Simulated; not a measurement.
Planning a GW calculation on TeWS (2H monolayer (Janus)).

The cell holds 3 atoms: 1 W, 1 S and 1 Te. Cell: a = 3.317 Å, b = 3.317 Å, c = 30.000 Å, α = 90.0°, β = 90.0°, γ = 120.0°. Vacuum lies along c.

```xyz
3
Lattice="3.3167 0.0000 0.0000 -1.6584 2.8724 0.0000 0.0000 0.0000 30.0000" Properties=species:S:1:pos:R:3
W     0.0000    1.9149   15.2142
S     1.6584    0.9575   16.6911
Te    1.6584    0.9575   13.3089
```

The structure was relaxed with PBEsol. The runs that relaxed it are not among those shown. Spin-orbit coupling is left out unless a run names it.

Runs so far (start PBEsol, PAW set soft_1 files, 6×6×1 mesh). Times are wall times on 4 threads of Arm Neoverse V2, shared host, good to a factor of about two.

| bands summed | cutoff (eV) | gap on the mesh (eV) | time |
| --- | --- | --- | --- |
| 109 | 27 | 2.070 | 19 s |
| 275 | 54 | 2.069 | 70 s |
| 572 | 90 | 2.074 | 5.7 min |

Q: What should the next rung give, with 1035 bands and screening to 135 eV, and where is the limit?

The error falls about as one over the bands when the cutoff rises with them. A line through the two highest rungs given predicts 2.077 eV; the run gave 2.086 eV, a miss of 0.009 eV, so the law fails here: the steps don't follow it yet. The two highest rungs put the limit near 2.100 eV, the pair below near 2.079 eV; neither can be trusted until a further rung is run.

Gaps are over the mesh's points; an edge off the mesh would be missed. Limits: not at the basis limit; coarse mesh for a sheet; no spin-orbit coupling.

[Paths, hosts, dates, memory and timing lines, banners, echoed tables and standing remarks are left out of the program output.]

[Logs are printed without paths, hosts, clocks, repeated set-up lines and the standing remarks that a program may print on its own settings, such as how far it seeks lower states.]

[Runs of the session that timed out or met a known fault of the program may be left out.]

[Cells called generated may have been cut or substituted from an entry of the Crystallography Open Database or the Materials Project.]

[Hosts, paths, dates, database ids (printed as entryN), source tags and the programs' standing remarks are cut or masked in the printed files.]
